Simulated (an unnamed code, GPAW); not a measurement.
# Ir chain with an Ag atom bridging one bond: current against bias, fitted and tested on a withheld row

System: Ir chain with an Ag atom bridging one bond, 16 Ir and 1 Ag in the cell. Cell as run: a = 9.000, b = 9.000, c = 37.000 Å, angles 90.0, 90.0, 90.0°, 17 atoms.

Method: unnamed-code plane waves; relaxation of the junction with the lead ends held; PAW set soft_1; GPAW LCAO, PAW setups; Landauer transmission from Green's functions with principal layers (ASE), zero bias (GPAW 26.7.0). Settings shared by all rows: DZP basis, PBE, grid spacing 0.2 Å, smearing width 0.1 eV, energies (-2, 2, 0.025) eV, broadening 0.0001 eV, 1×1×2 SCF mesh, 10 k-points along the leads, period 11.5 Å, temperature 300 K. The run had no spin polarisation, so a magnetic state, which chains and small molecules with open shells often have, wasn't tested. Spin-orbit coupling is left out, which matters for the heavy atoms here. The currents use the zero-bias T(E) throughout, which holds only while the bias is small against the distance to the nearest feature.

Current through one cell, from the zero-bias transmission. not self-consistent under bias; the bias window is split evenly.

Results; the value marked ? is withheld:

```csv
bias (V),current (μA)
0.1,24.3
0.2,47.9
0.5,115.7
1,241.5
1.5,?
2,489.8
```

Fit the rows given and predict the current at bias = 1.5 V.

**Law.** With a transmission fixed at zero bias and a window split evenly, the current is odd in the bias: the first term is the conductance and the next ones follow the change of the transmission across the window. In symbols, I = c1 V + c3 V³ + c5 V⁵, with current in μA.

**Fit.** Least squares on 5 rows gives c1 = 230.779, c3 = 12.887 and c5 = -2.3391.

```csv
bias (V),computed,fit,computed − fit
0.1,24.3,23.09,1.21
0.2,47.9,46.26,1.64
0.5,115.7,116.93,-1.23
1,241.5,241.33,0.17
2,489.8,489.80,0.00
```

In this fit the linear term is a conductance of 2.98 G₀ (G₀ = 77.48 μS).

**Prediction.** At bias = 1.5 V the law predicts 371.90 μA. The computed value is 373.9 μA, 2.00 above the prediction (0.5 % of it). The row lies between fitted rows, so this is an interpolation. The miss is 1.9 times the rms residual of the fit, 1.07.

Measured cost: 6.4 min on 1 thread of Arm Neoverse V1, shared host (GPAW, transmission, PBE, LCAO, AgIr16, 17 atoms, k-mesh 1×1×2, basis dzp, transverse mesh 1×1).

[Logs are printed without paths, hosts, clocks, repeated set-up lines and the standing remarks that a program may print on its own settings, such as how far it seeks lower states.]

[Hosts, paths, dates, database ids (printed as entryN), source tags and the programs' standing remarks are cut or masked in the printed files.]
